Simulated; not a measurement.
# Calculated records

```cif
data_hfmoseso2
_symmetry_space_group_name_H-M 'P 1'
_symmetry_Int_Tables_number 1
_cell_length_a 3.2337
_cell_length_b 3.2337
_cell_length_c 46.9544
_cell_angle_alpha 90.000
_cell_angle_beta 90.000
_cell_angle_gamma 120.000
_cell_volume 425.21
loop_
_atom_site_label
_atom_site_type_symbol
_atom_site_fract_x
_atom_site_fract_y
_atom_site_fract_z
_atom_site_occupancy
O1 O 0.66667 0.33333 0.41423 1
Hf2 Hf 0.00000 0.00000 0.43506 1
O3 O 0.33333 0.66667 0.45569 1
Se4 Se 0.00000 0.00000 0.51705 1
Mo5 Mo 0.33333 0.66667 0.55322 1
S6 S 0.00000 0.00000 0.58577 1
_calc_subject 'The stack of 1T-HfO2 under 2H-MoSSe, upper layer turned by 180° between two gates'
_calc_method 'plane-wave DFT, PBE-D3(BJ), built-in PAW (and 1 further level or step)'
_calc_program 'unnamed code'
_calc_settings_of_one_run 'cutoff 420 eV, 36×36×1 k-mesh, Fermi-Dirac occupations, smearing width 0.05 eV, 2 layers, stack of 1T-HfO2 under 2H-MoSSe, upper layer turned by 180°, gates two, alike, added electrons 0, PAW set soft 2, distance from the layer to a gate 5 Å'
_calc_cost '10 runs, 20 min in all on 4 threads of Arm Neoverse V2, shared host (the runs of this entry)'
_calc_notes 'The program’s warnings: xc potential rough in thin density. Spin-orbit coupling is left out, which matters for the bands of elements this heavy.'
_calc_gap_with_uncharged_gates '1.61 eV'
_calc_gate_voltage_at_6x1e13_holes_per_cm2 '-3.43 V'
_calc_gate_voltage_at_6x1e13_electrons_per_cm2 '+3.38 V'
_calc_total_capacitance_near_4x1e13_holes_per_cm2 '3.56 µF/cm²'
```

[Logs are printed without paths, hosts, clocks, repeated set-up lines and the standing remarks that a program may print on its own settings, such as how far it seeks lower states.]

[Hosts, paths, dates, database ids (printed as entryN), source tags and the programs' standing remarks are cut or masked in the printed files.]

[Maps of the electrostatic potential energy from the program leave out the sawtooth potential of an applied field or a dipole correction, so their vacuum need not be flat; planar profiles and work functions include it.]
